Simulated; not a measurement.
**The stack of 2H-WSSe under Sc2CCl2 MXene, shifted by a third of the diagonal between two gates**

Aim: charge, voltage and capacitance of the stack of 2H-WSSe under Sc2CCl2 MXene, shifted by a third of the diagonal in a field-effect set-up.

Method: plane-wave DFT, PBE-D3(BJ), built-in PAW.

### Step 1. The starting structure

The cell holds 8 atoms: 1 Se, 1 W, 1 S, 2 Cl, 2 Sc and 1 C. Its edges and angles: a = 3.238 Å, b = 3.238 Å, c = 56.384 Å, α = 90.0°, β = 90.0°, γ = 120.0°. Regions: layer 1: 2H-WSSe, 3 atoms (1 Se, 1 W and 1 S); layer 2: Sc2CCl2 MXene, 5 atoms (2 Cl, 2 Sc and 1 C). Vacuum lies along c.

### Step 2. Relaxing the slab

The starting cell is a guess, so the in-plane lattice and the atoms are relaxed first, with the slab cut off from its images along the normal.

Input file input.yaml:

```yaml
crystal:
  lattice:
    - [3.23804, 0.0, 0.0]
    - [-1.61902, 2.8042248985, 0.0]
    - [0.0, 0.0, 56.3839390681]
  atoms:
    - { symbol: Se, position: [0.3333333333, 0.6666666667, 0.3875217014] }
    - { symbol: W, position: [0.0, 0.0, 0.4214093646] }
    - { symbol: S, position: [0.3333333333, 0.6666666667, 0.4514550283] }
    - { symbol: Cl, position: [0.6666666667, 0.3333333333, 0.5055484466] }
    - { symbol: Sc, position: [0.0, 0.0, 0.5364373476] }
    - { symbol: C, position: [0.3333333333, 0.6666666667, 0.5590133726] }
    - { symbol: Sc, position: [0.6666666667, 0.3333333333, 0.5815893976] }
    - { symbol: Cl, position: [0.0, 0.0, 0.6124782986] }
  periodic: [true, true, false]
kpoints:
  mp_grid: { grid: [12, 12, 1] }
hamiltonian:
  xc: pbe
  dispersion: d3bj
scf:
  occupations: { method: fermi_dirac, width: 0.05 }
  convergence: { dr2_threshold: 1.0e-09 }
relax:
  f_tol: 0.004
  max_steps: 90
  cell: {}
output:
  write_potential: true
  write_density: true
  volumetric_format: npy
```

Started as:

```console
dft run input.yaml --threads 4 --pin off --max-ram 12288MiB --backend cpu --events-out ev --progress --plain --runs-dir out
```

Numbers of over 12 decimals in the logs are rounded to 6 here.

Output:

```text
Warning: relax.cell: scf.convergence.dr2_threshold = 1e-9 eV is looser than the 1.5547230696e-10 eV advised for a relaxation that steers and ends on the stress (1e-10 eV for each atom of the cell: 8, times the square of relax.cell.stress_2d_tol = 0.05 N/m over 22.7 Å (the atoms' height at the walk's start and 5 Å past either face), 2.204e-2 GPa, over a crystal's default 0.05). What an SCF threshold leaves in a stress goes as its square root, and in the free energy as the threshold itself, and one threshold admits the most on a small cell: [figures from the program's tests cut] Set scf.convergence.dr2_threshold to 1.5547230696e-10 eV or tighter. [rest of the remark cut]
Engine: dft, aarch64-unknown-linux-gnu
Pseudopotentials: kind: paw
Pseudopotential: Se, paw, valence charge 16, recommended cutoff 420 eV (normal), Se.paw
Pseudopotential: W, paw, valence charge 14, recommended cutoff 420 eV (normal), W.paw
Pseudopotential: S, paw, valence charge 6, recommended cutoff 420 eV (normal), S.paw
Pseudopotential: Cl, paw, valence charge 7, recommended cutoff 420 eV (normal), Cl.paw
Pseudopotential: Sc, paw, valence charge 11, recommended cutoff 420 eV (normal), Sc.paw
Pseudopotential: C, paw, valence charge 4, recommended cutoff 420 eV (normal), C.paw
Functional definition: PBE
  parameter kappa = 0.804
  parameter beta = 0.066725
  exchange = pbe_x(kappa = kappa, mu = beta*pi^2/3)
  correlation = pbe_c(beta = beta)
Crystal: 8 atoms, lattice volume = 511.977 Å³
Basis set: ecut = 420 eV, 10209 PW (Γ), exchange–correlation on 48×48×768 points (8 copies of the dense FFT grid, shifted against one another)
Bands: 46, of which v1, the nominal top of the filled ones, is band 38 counted from 1 (37 counted from 0)
Symmetry: 6 space group operations
Space group: P3m1 (ITA 156), of the structure as read, at distance tolerance 8.0e-5 Å
k-points: 19 of 144 (time reversal used)
Non-local potential: Se, projectors of the file, l = 0: 2, l = 1: 2, l = 2: 3, l = 3: 1
Non-local potential: W, projectors of the file, l = 0: 3, l = 1: 2, l = 2: 2, l = 3: 1
Non-local potential: S, projectors of the file, l = 0: 2, l = 1: 2, l = 2: 2
Non-local potential: Cl, projectors of the file, l = 0: 2, l = 1: 2, l = 2: 2
Non-local potential: Sc, projectors of the file, l = 0: 3, l = 1: 2, l = 2: 3, l = 3: 1
Non-local potential: C, projectors of the file, l = 0: 2, l = 1: 2, l = 2: 1
PAW form: soft (Blöchl's): semilocal exchange-correlation on the pseudo side does not see the compensation charge
PAW one-centre angular grid: Se, 590 points (default); XC on 64 Gauss nodes
PAW one-centre angular grid: W, 590 points (default); XC on 64 Gauss nodes
PAW one-centre angular grid: S, 110 points (default); XC on 64 Gauss nodes
PAW one-centre angular grid: Cl, 110 points (default); XC on 64 Gauss nodes
PAW one-centre angular grid: Sc, 590 points (default); XC on 64 Gauss nodes
PAW one-centre angular grid: C, 110 points (default); XC on 64 Gauss nodes
Initial density: superposition of atomic densities (neutral atoms: chi_scale 0, normalization atom), corrected by the library's trained network
Initial wavefunctions: pseudopotential atomic-orbital guess
Functional: x = pbe(κ = 0.804, μ = 0.219515), c = pbe(β = 0.066725)
SCF iter   1: F=—  HF=-23448.966407 eV  |F-HF|=—  |Δ(HF+E_count)|=         —  Δρ=2.94e-3  dr2=3.56e-1  ethr=1.77e-3  ⟨swp⟩=11.6  Hψ=4970  notcnv=0  defer=2
preconditioner: auto → Resta (q_TF=auto, 1.985 Å⁻¹)  ε∞=2.7  [insulator: Δε(μ)=0.434 eV  Ē_g=8.183 eV  σ=0.050 eV  W_gap=0.97  n_scr=34 (ndim 8)  ℏωp=10.6 eV  f_vac=0.711  D(μ)=0.03/eV (n_scr^D=0)  ε∞_Penn≈2.7  vacuum switching on, ρ_ref=4.9e-3 e/Å³]
SCF iter   2: F=—  HF=-23449.019560 eV  |F-HF|=—  |Δ(HF+E_count)|=   5.32e-2  Δρ=4.19e-3  dr2=1.30e0  ethr=4.69e-4  ⟨swp⟩=4.7  Hψ=1823  notcnv=0  defer=38  recentre
preconditioner: auto → LDOS  [metal: Δε(μ)=0.042 eV  Ē_g=8.250 eV  σ=0.050 eV  W_gap=0.20  n_scr=34 (ndim 8)  ℏωp=10.6 eV  f_vac=0.711  D(μ)=0.72/eV (n_scr^D=8)  β→1.0]
SCF iter   3: F=—  HF=-23448.946138 eV  |F-HF|=—  |Δ(HF+E_count)|=   7.34e-2  Δρ=1.65e-3  dr2=8.34e-2  ethr=4.69e-4  ⟨swp⟩=4.7  Hψ=1653  notcnv=0  defer=36
SCF iter   4: F=—  HF=-23448.943691 eV  |F-HF|=—  |Δ(HF+E_count)|=   2.45e-3  Δρ=6.10e-4  dr2=3.46e-3  ethr=1.10e-4  ⟨swp⟩=3.3  Hψ=1451  notcnv=0  defer=32
SCF iter   5: F=—  HF=-23448.944199 eV  |F-HF|=—  |Δ(HF+E_count)|=   5.08e-4  Δρ=3.06e-4  dr2=1.43e-3  ethr=4.56e-6  ⟨swp⟩=3.4  Hψ=1751  notcnv=0  defer=32
SCF iter   6: F=—  HF=-23448.944213 eV  |F-HF|=—  |Δ(HF+E_count)|=   1.40e-5  Δρ=1.23e-4  dr2=1.08e-4  ethr=1.88e-6  ⟨swp⟩=2.6  Hψ=1277  notcnv=0  defer=32
SCF iter   7: F=—  HF=-23448.944252 eV  |F-HF|=—  |Δ(HF+E_count)|=   3.95e-5  Δρ=4.96e-5  dr2=1.82e-5  ethr=1.42e-7  ⟨swp⟩=3.3  Hψ=1794  notcnv=0  defer=32
SCF iter   8: F=—  HF=-23448.944218 eV  |F-HF|=—  |Δ(HF+E_count)|=   3.43e-5  Δρ=1.94e-5  dr2=1.51e-6  ethr=2.40e-8  ⟨swp⟩=2.8  Hψ=1456  notcnv=0  defer=32
SCF iter   9: F=—  HF=-23448.944236 eV  |F-HF|=—  |Δ(HF+E_count)|=   1.78e-5  Δρ=6.68e-6  dr2=4.72e-7  ethr=1.98e-9  ⟨swp⟩=3.4  Hψ=1786  notcnv=0  defer=32
SCF iter  10: F=—  HF=-23448.944236 eV  |F-HF|=—  |Δ(HF+E_count)|=   1.19e-7  Δρ=2.37e-6  dr2=5.94e-8  ethr=6.21e-10  ⟨swp⟩=2.8  Hψ=1383  notcnv=0  defer=32
SCF iter  11: F=—  HF=-23448.944236 eV  |F-HF|=—  |Δ(HF+E_count)|=   5.03e-8  Δρ=9.25e-7  dr2=2.06e-8  ethr=7.81e-11  ⟨swp⟩=3.3  Hψ=1696  notcnv=0  defer=32
SCF iter  12: F=—  HF=-23448.944236 eV  |F-HF|=—  |Δ(HF+E_count)|=   1.89e-8  Δρ=3.26e-7  dr2=7.31e-9  ethr=2.71e-11  ⟨swp⟩=2.2  Hψ=1264  notcnv=0  defer=32
SCF iter  13: F=—  HF=-23448.944236 eV  |F-HF|=—  |Δ(HF+E_count)|=   3.77e-9  Δρ=1.90e-7  dr2=3.11e-9  ethr=9.62e-12  ⟨swp⟩=2.5  Hψ=1177  notcnv=0  defer=32
SCF iter  14: F=-23448.944236 eV  HF=-23448.944236 eV  |F-HF|=2.35e-9  |Δ(HF+E_count)|=   1.33e-9  Δρ=1.53e-7  dr2=8.72e-10  ethr=1.32e-12  ⟨swp⟩=10.2  Hψ=6764  notcnv=0
SCF 1 converged in 14 iterations: F = -23448.944236 eV  dr2 = 8.72e-10
  greatest PAW one-centre occupation: 1.000 electrons in one spin orbital (limit 2), on the Se atom at site 0 (counted from 0), in its partial waves of l = 2
relax step   1: F+E_penalty+E_count = -23448.94423608 eV  Δ(F+E_penalty+E_count) = +0.000e0 eV  max|allowed force component| = 2.662e0 eV/Å  Δτ_max = 0.0000 Å  P = +5.150 N/m  Ω = 511.977 Å³  fix = [c, alpha, beta]  reactions: c +0.000 N/m  (14 SCF iters, accepted)
Crystal: 8 atoms, lattice volume = 518.704 Å³
Basis set: ecut = 420 eV, 10305 PW (Γ), exchange–correlation on 48×48×768 points (8 copies of the dense FFT grid, shifted against one another)
[...]
SCF 3 converged in 13 iterations: F = -23449.593334 eV  dr2 = 5.64e-10
relax step   3: F+E_penalty+E_count = -23449.59333359 eV  Δ(F+E_penalty+E_count) = -7.944e-2 eV  max|allowed force component| = 5.921e-1 eV/Å  Δτ_max = 0.1934 Å  P = -1.578 N/m  Ω = 548.203 Å³  energy of the carried Pulay correction = -3.154e-3 eV  fix = [c, alpha, beta]  reactions: c -0.000 N/m  (13 SCF iters, accepted)
[...]
relax step   4: F+E_penalty+E_count = -23449.61243517 eV  Δ(F+E_penalty+E_count) = -1.910e-2 eV  max|allowed force component| = 5.167e-1 eV/Å  Δτ_max = 0.1477 Å  P = -1.855 N/m  Ω = 546.423 Å³  energy of the carried Pulay correction = -3.004e-3 eV  fix = [c, alpha, beta]  reactions: c -0.000 N/m  (15 SCF iters, accepted)
[...]
relax step   5: F+E_penalty+E_count = -23449.63295739 eV  Δ(F+E_penalty+E_count) = -2.052e-2 eV  max|allowed force component| = 3.699e-2 eV/Å  Δτ_max = 0.0739 Å  P = -0.332 N/m  Ω = 542.479 Å³  energy of the carried Pulay correction = -2.670e-3 eV  fix = [c, alpha, beta]  reactions: c -0.000 N/m  (14 SCF iters, accepted)
[...]
relax step   6: F+E_penalty+E_count = -23449.63339730 eV  Δ(F+E_penalty+E_count) = -4.399e-4 eV  max|allowed force component| = 2.671e-2 eV/Å  Δτ_max = 0.0326 Å  P = -0.018 N/m  Ω = 541.755 Å³  energy of the carried Pulay correction = -2.609e-3 eV  fix = [c, alpha, beta]  reactions: c -0.000 N/m  (13 SCF iters, accepted)
[...]
relax step   7: F+E_penalty+E_count = -23449.63348907 eV  Δ(F+E_penalty+E_count) = -9.177e-5 eV  max|allowed force component| = 3.086e-3 eV/Å  Δτ_max = 0.0107 Å  P = -0.000 N/m  Ω = 541.647 Å³  energy of the carried Pulay correction = -2.600e-3 eV  fix = [c, alpha, beta]  reactions: c -0.000 N/m  (12 SCF iters, accepted)
Initial wavefunctions: pseudopotential atomic-orbital guess (no wavefunctions were taken with the density)
iter 1 solved again at ethr=1.11e-7 eV; its pass at ethr=3.10e-3 eV (dr2=8.47e-5 eV) is discarded
SCF iter   1: F=—  HF=-23449.629475 eV  |F-HF|=—  |Δ(HF+E_count)|=         —  Δρ=2.16e-4  dr2=9.90e-6  ethr=1.11e-7  ⟨swp⟩=6.6  Hψ=9276  notcnv=0
preconditioner: auto → LDOS  [insulator: Δε(μ)=0.319 eV  Ē_g=8.427 eV  σ=0.050 eV  W_gap=0.92  n_scr=34 (ndim 8)  ℏωp=10.3 eV  f_vac=0.723  D(μ)=0.06/eV (n_scr^D=2)  ε∞_Penn≈2.5  β→1.0]
SCF iter   2: F=—  HF=-23449.636726 eV  |F-HF|=—  |Δ(HF+E_count)|=   7.25e-3  Δρ=3.89e-5  dr2=1.37e-5  ethr=1.30e-8  ⟨swp⟩=4.1  Hψ=2167  notcnv=0
SCF iter   3: F=—  HF=-23449.636728 eV  |F-HF|=—  |Δ(HF+E_count)|=   2.11e-6  Δρ=3.85e-5  dr2=1.75e-5  ethr=1.30e-8  ⟨swp⟩=3.1  Hψ=1672  notcnv=0
SCF iter   4: F=—  HF=-23449.636720 eV  |F-HF|=—  |Δ(HF+E_count)|=   8.02e-6  Δρ=1.66e-5  dr2=4.77e-6  ethr=1.30e-8  ⟨swp⟩=2.6  Hψ=1331  notcnv=0
SCF iter   5: F=—  HF=-23449.636736 eV  |F-HF|=—  |Δ(HF+E_count)|=   1.67e-5  Δρ=3.91e-6  dr2=2.00e-7  ethr=6.28e-9  ⟨swp⟩=2.9  Hψ=1350  notcnv=0
SCF iter   6: F=—  HF=-23449.636738 eV  |F-HF|=—  |Δ(HF+E_count)|=   1.47e-6  Δρ=1.53e-6  dr2=4.64e-8  ethr=2.63e-10  ⟨swp⟩=3.6  Hψ=1769  notcnv=0
SCF iter   7: F=—  HF=-23449.636738 eV  |F-HF|=—  |Δ(HF+E_count)|=   6.98e-7  Δρ=6.21e-7  dr2=4.58e-9  ethr=6.11e-11  ⟨swp⟩=3.0  Hψ=1437  notcnv=0
SCF iter   8: F=-23449.636738 eV  HF=-23449.636738 eV  |F-HF|=1.18e-8  |Δ(HF+E_count)|=   5.42e-9  Δρ=2.22e-7  dr2=4.27e-10  ethr=1.32e-12  ⟨swp⟩=14.6  Hψ=8355  notcnv=0
SCF 8 converged in 8 iterations: F = -23449.636738 eV  dr2 = 4.27e-10
relax step   8: F+E_penalty+E_count = -23449.63673849 eV  Δ(F+E_penalty+E_count) = -3.249e-3 eV  max|allowed force component| = 3.107e-3 eV/Å  Δτ_max = 0.0000 Å  P = +0.037 N/m  Ω = 541.647 Å³  fix = [c, alpha, beta]  reactions: c +0.000 N/m  stress off target by 3.72e-2 N/m on what of the cell is left free  SCF on the basis re-selected at this cell (its energy is not comparable with the rows above)  (8 SCF iters)
basis re-selected at this cell: Δ(F+E_penalty+E_count) = -3.249e-3 eV, ΔP = +0.037 N/m vs the last step (what re-selecting the basis moved, of the pressure what is left beyond the Pulay correction that the steps carried, after the strain that the cell walked since its last selection, with what the two solves' SCF thresholds leave and, on support functions, any second-order correction that the steps lacked; it is no m [...]
WARN: The output density's exchange-correlation potential varies sharply where the density is thin. Do not read a vacuum level from v_tot or v_xc, or from such a field of the output density. On a cell that repeats whose density bears no net charge and no dipole along the vacuum's axis use v_es (v_loc + v_h of the components); under efield.dipole_correction with no amplitude use v_es + v_field, which holds any externa [...]
SCF converged after 8 iterations
Free energy (F): -23449.636738 eV
Harris-Foulkes:  -23449.636738 eV  (|F-HF|=1.18e-8)
Internal energy: -23449.636017 eV  (E = F + TS)
E sigma→0 (E₀):  -23449.636378 eV
Entropy (-TS):   -0.000721 eV (-0.090 meV/atom)
Fermi energy:    -5.010079 eV
--- Per-component energies (eV) ---
  E_band       = -2008.969695
  E_kinetic    = 1615.404243
  E_local      = -503830.013984  (includes V_loc(G=0)·N_el)
  E_nonlocal   = -320.989216
  E_hartree    = 250830.393278
  E_xc         = -943.979930
  E_vxc        = -992.785502  (∫ρ·V_xc dr)
  E_paw        = -14401.378829  (= ΣΔE_a)
  E_vpaw       = -141.371234  (= ΣTr[D̂ρ^β])
  E_aug_tail   = -0.000448  (compensation charges beyond the density's cutoff)
  E_ewald      = 243603.435135
  E_disp       = -2.506266  (pairwise vdW)
  E_smearing   = -0.000721  (= −TS)
  E_closure    = -0.000000  (closes the sum)
  Σ components = -23449.636738   (vs F -23449.636738, Δ=0.00e0)
--- Forces (eV/Å), atoms counted from 1 ---
  atom   1  Se     0.00000000    -0.00000000    -0.00104997
  atom   2  W      0.00000000     0.00000000     0.00238714
  atom   3  S      0.00000000     0.00000000    -0.00089293
  atom   4  Cl     0.00000000     0.00000000     0.00156767
  atom   5  Sc    -0.00000000    -0.00000000    -0.00090116
  atom   6  C      0.00000000    -0.00000000    -0.00310814
  atom   7  Sc     0.00000000     0.00000000     0.00254299
  atom   8  Cl     0.00000000    -0.00000000    -0.00055526
  max |Σ_I F_I| component: 9.66e-6 eV/Å
--- 2D stress c σ (N/m, compression-positive) ---
        0.037239      -0.000000      -0.000000
       -0.000000       0.037239      -0.000000
       -0.000000      -0.000000       0.000000
  P = ½ c Tr σ = 0.0372 N/m
--- Band table (eV; the first three rows and the last of 19) ---
  k-point 0: bands = [... 34 lower, -6.6751, -5.5373, -5.5373, -5.1500, -2.9435, -2.9435, -2.9393, -2.7560, ... 4 higher]
  k-point 1: bands = [... 34 lower, -6.6130, -5.7988, -5.5996, -5.2516, -3.1232, -2.9198, -2.8577, -2.8244, ... 4 higher]
  k-point 2: bands = [... 34 lower, -6.5959, -6.2842, -5.7192, -5.6112, -3.5557, -3.2619, -2.8690, -2.8243, ... 4 higher]
  k-point 18: bands = [... 34 lower, -7.1921, -7.1904, -6.3016, -5.5315, -4.1315, -2.5631, -2.2971, -2.0791, ... 4 higher]
  the weakly bound empty levels are not read free of the cell's end (no_gap_told)
--- Relaxed structure (7 steps of the walk, 7 accepted, 1 SCFs on fresh bases) ---
  F+E_penalty+E_count = -23449.63673849 eV   max|allowed force component| = 3.107e-3 eV/Å   (the final SCF, on the basis selected at the relaxed cell)
  cell:  # Å, volume = 541.6468 Å³
    - [3.330543, 0, 0]
    - [-1.665272, 2.884335, 0]
    - [0, 0, 56.3839390681]
  atoms:
    - { symbol: Se, position: [0.333333, 0.666667, 0.395039] }
    - { symbol: W, position: [-1.4104768534946122e-17, -3.2381504885438916e-17, 0.424823] }
    - { symbol: S, position: [0.333333, 0.666667, 0.451432] }
    - { symbol: Cl, position: [0.666667, 0.333333, 0.504856] }
    - { symbol: Sc, position: [-2.0554037010005516e-17, -3.238150488543894e-17, 0.534846] }
    - { symbol: C, position: [0.333333, 0.666667, 0.556805] }
    - { symbol: Sc, position: [0.666667, 0.333333, 0.578772] }
    - { symbol: Cl, position: [-2.314050702634889e-17, -3.2381504885438934e-17, 0.608881] }
```

Elapsed: 2.5 min, on 4 threads of Arm Neoverse V1, shared host; peak memory 1.2 GiB; 9.6 min of CPU time.

Relaxation path:

```csv
step,energy less that of the first step (eV),largest force component (eV/Å),volume (Å³)
1,0.0000,2.6622,511.98
2,-0.5697,0.7033,518.70
3,-0.6491,0.5921,548.20
4,-0.6682,0.5167,546.42
5,-0.6887,0.0370,542.48
6,-0.6892,0.0267,541.76
7,-0.6893,0.0031,541.65
8*,-0.6925,0.0031,541.65
```

Relaxation steps marked * repeat the geometry before them on a plane-wave basis chosen anew for their cell, so energy and pressure can jump there.

Forces are held to the 6 operations that the run works with; a distortion that breaks them can't arise in this run.

```csv
cell as run,before,after,change
a (Å),3.238,3.331,+2.9 %
b (Å),3.238,3.331,+2.9 %
```

The atoms that moved most (Å, along periodic axes as changes of fractional coordinates times the final cell, across vacuum about the mean position):

```
atom     dx     dy      dz  length
 Se1  0.000  0.000   0.424   0.424
 Cl8  0.000  0.000  -0.203   0.203
  W2  0.000  0.000   0.192   0.192
 Sc7  0.000  0.000  -0.159   0.159
  C6  0.000  0.000  -0.125   0.125
 Sc5  0.000  0.000  -0.090   0.090
 Cl4  0.000  0.000  -0.039   0.039
```

This step gave:

```yaml
energy_at_zero_smearing: -23449.6364 eV
```

The lattice constant a goes from 3.238 to 3.331 Å.

[end of part 1 of 3]

[Logs are printed without paths, hosts, clocks, repeated set-up lines and the standing remarks that a program may print on its own settings, such as how far it seeks lower states.]

[Hosts, paths, dates, database ids (printed as entryN), source tags and the programs' standing remarks are cut or masked in the printed files.]

[Maps of the electrostatic potential energy from the program leave out the sawtooth potential of an applied field or a dipole correction, so their vacuum need not be flat; planar profiles and work functions include it.]
